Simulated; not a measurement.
# The F-CC-F chair bilayer (AA) between two gates

How does the F-CC-F chair bilayer (AA) take up charge from its gate?

Calculated with an electronic-structure code; plane-wave DFT, PBE-D3(BJ), built-in PAW.

Report form: the programs' logs are mostly left out.

### 1. Starting point

The cell holds 8 atoms: 4 F and 4 C. Cell: a = 2.508 Å, b = 2.508 Å, c = 49.033 Å, α = 90.0°, β = 90.0°, γ = 120.0°. Regions: layer 1: F-CC-F chair, 4 atoms (2 F and 2 C); layer 2: F-CC-F chair, 4 atoms (2 F and 2 C). Vacuum lies along c.

As a file:

```cif
data_structure
_symmetry_space_group_name_H-M 'P 1'
_symmetry_Int_Tables_number 1
_cell_length_a 2.5080
_cell_length_b 2.5080
_cell_length_c 49.0333
_cell_angle_alpha 90.000
_cell_angle_beta 90.000
_cell_angle_gamma 120.000
_cell_volume 267.10
loop_
_atom_site_label
_atom_site_type_symbol
_atom_site_fract_x
_atom_site_fract_y
_atom_site_fract_z
_atom_site_occupancy
F1 F 0.66667 0.33333 0.40789 1
C2 C 0.66667 0.33333 0.43501 1
C3 C 0.33333 0.66667 0.44534 1
F4 F 0.33333 0.66667 0.47247 1
F5 F 0.66667 0.33333 0.52753 1
C6 C 0.66667 0.33333 0.55466 1
C7 C 0.33333 0.66667 0.56499 1
F8 F 0.33333 0.66667 0.59211 1
```

### 2. Relaxation

The starting cell is a guess, so the in-plane lattice and the atoms are relaxed first, with the slab cut off from its images along the normal.

File input.yaml:

```yaml
crystal:
  lattice:
    - [2.508, 0.0, 0.0]
    - [-1.254, 2.1719917127, 0.0]
    - [0.0, 0.0, 49.0333333347]
  atoms:
    - { symbol: F, position: [0.6666666667, 0.3333333333, 0.407885792] }
    - { symbol: C, position: [0.6666666667, 0.3333333333, 0.4350101972] }
    - { symbol: C, position: [0.3333333333, 0.6666666667, 0.4453433039] }
    - { symbol: F, position: [0.3333333333, 0.6666666667, 0.4724677091] }
    - { symbol: F, position: [0.6666666667, 0.3333333333, 0.5275322909] }
    - { symbol: C, position: [0.6666666667, 0.3333333333, 0.5546566961] }
    - { symbol: C, position: [0.3333333333, 0.6666666667, 0.5649898028] }
    - { symbol: F, position: [0.3333333333, 0.6666666667, 0.592114208] }
  periodic: [true, true, false]
kpoints:
  mp_grid: { grid: [18, 18, 1] }
hamiltonian:
  xc: pbe
  dispersion: d3bj
scf:
  occupations: { method: fermi_dirac, width: 0.05 }
  convergence: { dr2_threshold: 1.0e-09 }
relax:
  f_tol: 0.004
  max_steps: 90
  cell: {}
output:
  write_potential: true
  write_density: true
  volumetric_format: npy
```

Run with:

```console
> dft run input.yaml --threads 4 --pin off --max-ram 6144MiB --backend cpu --events-out ev --progress --plain --runs-dir out
```

It took 61 s on 4 threads of Intel Xeon 6975P-C (Granite Rapids), shared host; peak memory 0.85 GiB; 3.8 min of CPU time.

The steps of the relaxation:

| step | energy less that of the first step (eV) | largest force component (eV/Å) | volume (Å³) |
| --- | --- | --- | --- |
| 1 | 0.0000 | 1.7545 | 267.10 |
| 2 | -0.2899 | 0.8312 | 279.01 |
| 3 | -0.3344 | 0.1545 | 283.75 |
| 4 | -0.3335 | 0.0256 | 284.92 |
| 5 | -0.3342 | 0.0101 | 284.61 |
| 6 | -0.3343 | 0.0033 | 284.55 |
| 7* | -0.3871 | 0.0092 | 284.55 |
| 8 | -0.3861 | 0.0004 | 286.29 |
| 9 | -0.3857 | 0.0001 | 286.52 |
| 10* | -0.3896 | 0.0006 | 286.52 |
| 11 | -0.3895 | 0.0000 | 286.58 |
| 12* | -0.3896 | 0.0001 | 286.58 |

Relaxation steps marked * repeat the geometry before them on a plane-wave basis chosen anew for their cell, so energy and pressure can jump there.

Forces are held to the 12 operations that the run works with; a distortion that breaks them can't arise in this run.

| cell as run | before | after | change |
| --- | --- | --- | --- |
| a (Å) | 2.508 | 2.598 | +3.6 % |
| b (Å) | 2.508 | 2.598 | +3.6 % |

The atoms that moved most (Å, along periodic axes as changes of fractional coordinates times the final cell, across vacuum about the mean position):

| atom | dx | dy | dz | length |
| --- | --- | --- | --- | --- |
| F8 | 0.000 | 0.000 | 0.070 | 0.070 |
| F1 | 0.000 | 0.000 | -0.070 | 0.070 |
| C6 | 0.000 | 0.000 | 0.043 | 0.043 |
| C3 | 0.000 | 0.000 | -0.043 | 0.043 |
| C2 | 0.000 | 0.000 | -0.029 | 0.029 |
| C7 | 0.000 | 0.000 | 0.029 | 0.029 |

This step gave:

- gap on the k-mesh: 3.090 eV

The lattice constant a goes from 2.508 to 2.598 Å.

### 3. Gated layer, added electrons 0

The slab is cut off from its images along the normal. A charged sheet stands for each gate, the layer takes the opposite charge, and a barrier ahead of the sheet keeps electrons from leaking to it. The uncharged case sets the zero; a dense mesh is needed because few carriers fill a small part of the zone.

The cell differs from the one that the last finished run ended in (c 49.033 → 48.174 Å).

File input.yaml:

```yaml
crystal:
  lattice:
    - [2.5978510607, 0.0, 0.0]
    - [-1.2989255304, 2.2498050139, 0.0]
    - [0.0, 0.0, 48.1736008508]
  atoms:
    - { symbol: F, position: [0.6666666667, 0.3333333333, 0.4047860167] }
    - { symbol: C, position: [0.6666666667, 0.3333333333, 0.4332547376] }
    - { symbol: C, position: [0.3333333333, 0.6666666667, 0.4434710898] }
    - { symbol: F, position: [0.3333333333, 0.6666666667, 0.4719334672] }
    - { symbol: F, position: [0.6666666667, 0.3333333333, 0.5280665328] }
    - { symbol: C, position: [0.6666666667, 0.3333333333, 0.5565289102] }
    - { symbol: C, position: [0.3333333333, 0.6666666667, 0.5667452624] }
    - { symbol: F, position: [0.3333333333, 0.6666666667, 0.5952139833] }
  periodic: [true, true, false]
  symmetry: { detect: true }
kpoints:
  mp_grid: { grid: [48, 48, 1] }
  band_path:
    path: [[0, 0, 0], [0.5, 0, 0], [0.33333333, 0.33333333, 0], [0, 0, 0]]
    npoints: 16
hamiltonian:
  xc: pbe
  dispersion: d3bj
scf:
  occupations: { method: fermi_dirac, width: 0.05 }
  convergence: { dr2_threshold: 1.0e-10 }
output:
  forces: true
  eigenvalues: true
  dos: { projected: true, e_range: [-3, 3], de: 0.01 }
  write_potential: true
  write_density: true
  volumetric_format: npy
  elf: true
external_charges:
  - { charge: 0, barrier: 10, axis: 3, height: 33.174, sigma: 0.25 }
  - { charge: 0, barrier: 10, axis: 3, height: 15.0, sigma: 0.25 }
```

Elapsed: 75 s, on 4 threads; peak memory 1.6 GiB.

Numbers from this step:

| Quantity | Value |
| --- | --- |
| gap along the path | 3.090 eV |
| smallest direct gap along the path | 3.090 eV |
| gap, the smaller of path and mesh | 3.090 eV |
| potential beyond the upper barrier and gate, less the barrier, from the Fermi level | 6.103 eV |

Running mean over a fixed 2.5 Å (it still follows the layers) of the planar mean; beyond a gate it holds the 10 eV model barrier. Electron's electrostatic potential energy less the Fermi level against z:

z (Å), electron's electrostatic potential energy less the Fermi level (eV) and a bar from the least value:
```
        4       16.1 ##############################
        6       16.1 ##############################
        8       16.1 ##############################
       10       16.1 ##############################
       12       16.1 ##############################
       14       15.0 #############################
       16        7.2 ####################
       18        5.0 #################
       20       -7.4 ##
       22       -9.5 
       24        2.6 ##############
       26       -8.0 ##
       28       -9.0 #
       30        4.2 ################
       32        6.7 ###################
       34       14.4 ############################
       36       16.1 ##############################
       38       16.1 ##############################
       40       16.1 ##############################
       42       16.1 ##############################
       44       16.1 ##############################
```

The density of states by energy, zero at the Fermi level of the run, which the smearing sets inside the gap; read off at these points:

| energy (eV) | density of states (states/eV a cell) |
| --- | --- |
| -3.00 | 3.93 |
| -2.75 | 2.05 |
| -2.50 | 1.53 |
| -2.25 | 1.22 |
| -2.00 | 0.987 |
| -1.75 | 0.816 |
| -1.50 | 0 |
| -1.25 | 0 |
| -1.00 | 0 |
| -0.75 | 0 |
| -0.50 | 0 |
| -0.25 | 0 |
| 0.00 | 0 |
| 0.25 | 0 |
| 0.50 | 0 |
| 0.75 | 0 |
| 1.00 | 0 |
| 1.25 | 0 |
| 1.50 | 0.00826 |
| 1.75 | 0.143 |
| 2.00 | 0.310 |
| 2.25 | 0.378 |
| 2.50 | 0.456 |
| 2.75 | 0.551 |
| 3.00 | 0.674 |

Projected DOS per atom over height of the atomic layer and energy from the Fermi level. Layers: F C C F F C C F from below.

Ten even steps from '0' (0.000 states/eV) to '9' (0.420 states/eV), each cell a mean:
```
12211221
01100110
01100110
01100110
00000000
00000000
00000000
00000000
00000000
00000000
00000000
00000000
00000000
00000000
00000000
00000000
00000000
22222222
33333333
43344334
64455446
95599559
```
Columns: height of the atomic layer (Å) from 19.5 to 28.7 (not evenly spaced); rows upwards: energy from the Fermi level (eV) from -2.98 to 2.97.

Electronic bands along the path, in eV, zero at the Fermi level of the run, which the smearing sets inside the gap:

| point | band 19 | band 20 | band 21 | band 22 | band 23 | band 24 | band 25 | band 26 |
| --- | --- | --- | --- | --- | --- | --- | --- | --- |
| Γ | -1.60 | -1.60 | -1.59 | -1.59 | 1.50 | 1.77 | 5.81 | 5.81 |
| halfway | -4.08 | -4.05 | -2.50 | -2.49 | 3.18 | 3.32 | 6.17 | 6.33 |
| M | -5.18 | -5.15 | -3.03 | -3.01 | 3.85 | 3.87 | 7.17 | 7.18 |
| halfway | -5.33 | -5.27 | -3.80 | -3.77 | 5.78 | 5.82 | 7.49 | 7.66 |
| K | -5.23 | -5.23 | -4.63 | -4.56 | 7.33 | 7.33 | 7.39 | 7.39 |
| halfway | -4.10 | -4.08 | -3.13 | -3.10 | 4.00 | 4.17 | 7.22 | 7.28 |
| Γ | -1.60 | -1.60 | -1.59 | -1.59 | 1.50 | 1.77 | 5.81 | 5.81 |

Electrostatic potential energy in the ca plane at fractional y = 0.333, with atoms of F and C within 0.2 Å of it. With pseudopotentials it is smooth inside the atoms' cores, unlike the true potential.

Ten even steps from '0' (-56 eV) to '9' (10 eV), each cell a mean:
```
99999999988888888886456435677888888745653467
99999999988888888873113102677888887411410157
99999999988888888872002001577888887200200057
99999999988888888884124203677888888422420267
99999999988888888887666545677888888766754567
99999999988888888888877766677778888887776667
99999999988888888888887766677778888888776667
99999999988888888888877766677788888887776667
```
Columns run along c (16.0 Å, from fractional 0.25 to 0.59 of the cell; values clipped at the 3rd and 97th percentile), rows up along a (2.6 Å). Atoms in or near the plane, at fractional coordinates: F at (0.40, 0.67), C at (0.43, 0.67), F at (0.53, 0.67), C at (0.56, 0.67).

Valence density in the ca plane at fractional y = 0.333, with atoms of F and C within 0.2 Å of it. It is the smooth field of the valence electrons, not physical close to the nuclei.

Ten steps, logarithmic in the rise over the least value, from '0' (0 e/Å³) to '9' (12 e/Å³), each cell a mean:
```
00000000000000000024654455321210002466445532
00000000000000000037986555311100003698655531
00000000000000000138986555310000003799655541
00000000000000000036875555311110002687555532
00000000000000000014543454322221001355344432
00000000000000000001222244323431000122123432
00000000000000000001111234333431000011123433
00000000000000000002222344323321000122224432
```
Columns run along c (16.0 Å, from fractional 0.25 to 0.59 of the cell), rows up along a (2.6 Å). Atoms in or near the plane, at fractional coordinates: F at (0.40, 0.67), C at (0.43, 0.67), F at (0.53, 0.67), C at (0.56, 0.67).

ELF in the ca plane at fractional y = 0.333, with atoms of F and C within 0.2 Å of it. It is the smooth field of the valence electrons, not physical close to the nuclei.

Ten even steps from '0' (0.00) to '9' (0.83), each cell a mean:
```
00000000000000000169985599511320004998558961
00000000000000000279887446410000016988854651
00000000000000000279678404400000016976941341
00000000000000000279987568510110016998755761
00000000000000000158973599512441004897459961
00000000000000000012321378525874000232137852
00000000000000000000000267436984000000026752
00000000000000000024531488524773001453138862
```
Columns run along c (16.0 Å, from fractional 0.25 to 0.59 of the cell), rows up along a (2.6 Å). Atoms in or near the plane, at fractional coordinates: F at (0.40, 0.67), C at (0.43, 0.67), F at (0.53, 0.67), C at (0.56, 0.67).

The gap, the smaller of path and mesh, is 3.090 eV.

### 4. Gated layer, added electrons 3×10¹³ per cm²

input.yaml, the sections that differ from step 3:

```yaml
total_charge: -0.017534
kpoints:
  mp_grid: { grid: [48, 48, 1] }
output:
  forces: true
  eigenvalues: true
  write_potential: true
  write_density: true
  volumetric_format: npy
external_charges:
  - { charge: 0, barrier: 10, axis: 3, height: 33.174, sigma: 0.25 }
  - { charge: 0.008767, axis: 3, height: 34.674, sigma: 0.5 }
  - { charge: 0, barrier: 10, axis: 3, height: 15.0, sigma: 0.25 }
  - { charge: 0.008767, axis: 3, height: 13.5, sigma: 0.5 }
# crystal, hamiltonian, scf: as in step 3
```

It took 77 s on 4 threads; peak memory 1.6 GiB.

This step gave:

* energy at zero smearing: -4233.3352 eV
* potential beyond the upper barrier and gate, less the barrier, from the Fermi level: 2.919 eV

Force by atom:

| atom | x (eV/Å) | y (eV/Å) | z (eV/Å) | size |
| --- | --- | --- | --- | --- |
| F1 | 0.000 | 0.000 | -0.101 | 0.101 |
| C2 | 0.000 | 0.000 | 0.140 | 0.140 |
| C3 | 0.000 | 0.000 | -0.053 | 0.053 |
| F4 | 0.000 | 0.000 | 0.014 | 0.014 |
| F5 | 0.000 | 0.000 | -0.014 | 0.014 |
| C6 | 0.000 | 0.000 | 0.053 | 0.053 |
| C7 | 0.000 | 0.000 | -0.140 | 0.140 |
| F8 | 0.000 | 0.000 | 0.101 | 0.101 |

Against the uncharged case this takes +3.18 V.

### 5. Gated layer, added electrons -3×10¹³ per cm²

input.yaml: that of step 4 with these lines changed.

```diff
@@ -16,3 +16,3 @@
   symmetry: { detect: true }
-total_charge: -0.017534
+total_charge: 0.017534
 kpoints:
@@ -33,4 +33,4 @@
   - { charge: 0, barrier: 10, axis: 3, height: 33.174, sigma: 0.25 }
-  - { charge: 0.008767, axis: 3, height: 34.674, sigma: 0.5 }
+  - { charge: -0.008767, axis: 3, height: 34.674, sigma: 0.5 }
   - { charge: 0, barrier: 10, axis: 3, height: 15.0, sigma: 0.25 }
-  - { charge: 0.008767, axis: 3, height: 13.5, sigma: 0.5 }
+  - { charge: -0.008767, axis: 3, height: 13.5, sigma: 0.5 }
```

Elapsed: 69 s, on 4 threads; peak memory 1.6 GiB.

Against the uncharged case this takes -3.14 V.

### 6. Gated layer, added electrons 8×10¹³ per cm²

input.yaml: that of step 5 with these lines changed.

```diff
@@ -16,3 +16,3 @@
   symmetry: { detect: true }
-total_charge: 0.017534
+total_charge: -0.046758
 kpoints:
@@ -33,4 +33,4 @@
   - { charge: 0, barrier: 10, axis: 3, height: 33.174, sigma: 0.25 }
-  - { charge: -0.008767, axis: 3, height: 34.674, sigma: 0.5 }
+  - { charge: 0.023379, axis: 3, height: 34.674, sigma: 0.5 }
   - { charge: 0, barrier: 10, axis: 3, height: 15.0, sigma: 0.25 }
-  - { charge: -0.008767, axis: 3, height: 13.5, sigma: 0.5 }
+  - { charge: 0.023379, axis: 3, height: 13.5, sigma: 0.5 }
```

Wall time 77 s (4 threads); peak memory 1.6 GiB.

Against the uncharged case this takes +5.91 V.

### 7. Gated layer, added electrons -8×10¹³ per cm²

input.yaml: that of step 6 with these lines changed.

```diff
@@ -16,3 +16,3 @@
   symmetry: { detect: true }
-total_charge: -0.046758
+total_charge: 0.046758
 kpoints:
@@ -33,4 +33,4 @@
   - { charge: 0, barrier: 10, axis: 3, height: 33.174, sigma: 0.25 }
-  - { charge: 0.023379, axis: 3, height: 34.674, sigma: 0.5 }
+  - { charge: -0.023379, axis: 3, height: 34.674, sigma: 0.5 }
   - { charge: 0, barrier: 10, axis: 3, height: 15.0, sigma: 0.25 }
-  - { charge: 0.023379, axis: 3, height: 13.5, sigma: 0.5 }
+  - { charge: -0.023379, axis: 3, height: 13.5, sigma: 0.5 }
```

Wall time 76 s (4 threads); peak memory 1.6 GiB; 5 min of CPU time.

Against the uncharged case this takes -5.83 V.

### 8. Gated layer, added electrons 15×10¹³ per cm²

input.yaml, the sections that differ from step 7:

```yaml
total_charge: -0.08767
kpoints:
  mp_grid: { grid: [48, 48, 1] }
  band_path:
    path: [[0, 0, 0], [0.5, 0, 0], [0.33333333, 0.33333333, 0], [0, 0, 0]]
    npoints: 16
output:
  forces: true
  eigenvalues: true
  dos: { projected: true, e_range: [-3, 3], de: 0.01 }
  write_potential: true
  write_density: true
  volumetric_format: npy
  elf: true
external_charges:
  - { charge: 0, barrier: 10, axis: 3, height: 33.174, sigma: 0.25 }
  - { charge: 0.043835, axis: 3, height: 34.674, sigma: 0.5 }
  - { charge: 0, barrier: 10, axis: 3, height: 15.0, sigma: 0.25 }
  - { charge: 0.043835, axis: 3, height: 13.5, sigma: 0.5 }
# crystal, hamiltonian, scf: as in step 7
```

The job ended after 88 s (4 threads; peak memory 1.6 GiB; 5.8 min of CPU time).

Running mean over a fixed 2.5 Å (it still follows the layers) of the planar mean; beyond a gate it holds the 10 eV model barrier. Table of electron's electrostatic potential energy less the Fermi level by z:

| z (Å) | electron's electrostatic potential energy less the Fermi level (eV) |
| --- | --- |
| 4 | 6.67 |
| 5 | 6.67 |
| 6 | 6.67 |
| 7 | 6.67 |
| 8 | 6.67 |
| 9 | 6.67 |
| 10 | 6.67 |
| 11 | 6.67 |
| 12 | 6.69 |
| 13 | 6.90 |
| 14 | 6.46 |
| 15 | 3.72 |
| 16 | 1.18 |
| 17 | 1.37 |
| 18 | 1.49 |
| 19 | -1.80 |
| 20 | -9.44 |
| 21 | -12.2 |
| 22 | -11.2 |
| 23 | -2.10 |
| 24 | 0.847 |
| 25 | -1.21 |
| 26 | -9.74 |
| 27 | -12.1 |
| 28 | -11.0 |
| 29 | -2.45 |
| 30 | 0.927 |
| 31 | 1.58 |
| 32 | 0.890 |
| 33 | 3.26 |
| 34 | 6.00 |
| 35 | 6.97 |
| 36 | 6.70 |
| 37 | 6.67 |
| 38 | 6.67 |
| 39 | 6.67 |
| 40 | 6.67 |
| 41 | 6.67 |
| 42 | 6.67 |
| 43 | 6.67 |
| 44 | 6.67 |

Against the uncharged case this takes +9.43 V.

### 9. Gated layer, added electrons -15×10¹³ per cm²

input.yaml: that of step 8 with these lines changed.

```diff
@@ -16,3 +16,3 @@
   symmetry: { detect: true }
-total_charge: -0.08767
+total_charge: 0.08767
 kpoints:
@@ -38,4 +38,4 @@
   - { charge: 0, barrier: 10, axis: 3, height: 33.174, sigma: 0.25 }
-  - { charge: 0.043835, axis: 3, height: 34.674, sigma: 0.5 }
+  - { charge: -0.043835, axis: 3, height: 34.674, sigma: 0.5 }
   - { charge: 0, barrier: 10, axis: 3, height: 15.0, sigma: 0.25 }
-  - { charge: 0.043835, axis: 3, height: 13.5, sigma: 0.5 }
+  - { charge: -0.043835, axis: 3, height: 13.5, sigma: 0.5 }
```

The job ended after 81 s (4 threads; peak memory 1.6 GiB).

The density of states by energy, zero at the Fermi level; read off at these points:

| energy (eV) | density of states (states/eV a cell) |
| --- | --- |
| -3.00 | 5.43 |
| -2.90 | 2.36 |
| -2.80 | 1.72 |
| -2.70 | 1.95 |
| -2.60 | 1.92 |
| -2.50 | 1.91 |
| -2.40 | 1.92 |
| -2.30 | 1.93 |
| -2.20 | 1.95 |
| -2.10 | 2.00 |
| -2.00 | 2.05 |
| -1.90 | 2.11 |
| -1.80 | 2.20 |
| -1.70 | 2.30 |
| -1.60 | 2.44 |
| -1.50 | 2.62 |
| -1.40 | 3.00 |
| -1.30 | 4.36 |
| -1.27 | 4.83 |
| -1.20 | 3.07 |
| -1.10 | 2.44 |
| -1.00 | 2.08 |
| -0.90 | 1.82 |
| -0.80 | 1.63 |
| -0.70 | 1.47 |
| -0.60 | 1.34 |
| -0.50 | 1.21 |
| -0.40 | 1.11 |
| -0.30 | 1.03 |
| -0.20 | 0.946 |
| -0.10 | 0.907 |
| 0.00 | 0.830 |
| 0.10 | 0.250 |
| 0.20 | 0 |

Against the uncharged case this takes -9.56 V.

### 10. The series together

This step: plane-wave DFT, PBE-D3(BJ), built-in PAW; charging by gates.

The potential behind each gate is read from every run and counted from the uncharged case.

Voltage on the gate against the layer's Fermi level, from the uncharged case, mean of the two gates. Table of gate voltage by added electrons:

| added electrons (10¹³ per cm²) | gate voltage (V) |
| --- | --- |
| -15.0 | -9.56 |
| -8.0 | -5.83 |
| -3.0 | -3.14 |
| 0.0 | 0 |
| 3.0 | 3.18 |
| 8.0 | 5.91 |
| 15.0 | 9.43 |

Charge step over voltage step between neighbouring densities. Table of total capacitance by added electrons:

| added electrons (10¹³ per cm²) | total capacitance (µF/cm²) |
| --- | --- |
| -11.50 | 3.01 |
| -5.50 | 2.98 |
| -1.50 | 1.53 |
| 1.50 | 1.51 |
| 5.50 | 2.94 |
| 11.50 | 3.19 |

By hand: 10¹³ electrons per cm² are 0.001 e/Å², which by Gauss's law end a field of 0.181 V/Å. At 15×10¹³ holes per cm², shared by two gates, the field towards a gate is 1.357 V/Å, which over the 6 Å from the outer atoms would drop 8.14 V; the run needs 9.56 V.

[end of part 1 of 2]

[Logs are printed without paths, hosts, clocks, repeated set-up lines and the standing remarks that a program may print on its own settings, such as how far it seeks lower states.]

[Hosts, paths, dates, database ids (printed as entryN), source tags and the programs' standing remarks are cut or masked in the printed files.]

[Maps of the electrostatic potential energy from the program leave out the sawtooth potential of an applied field or a dipole correction, so their vacuum need not be flat; planar profiles and work functions include it.]
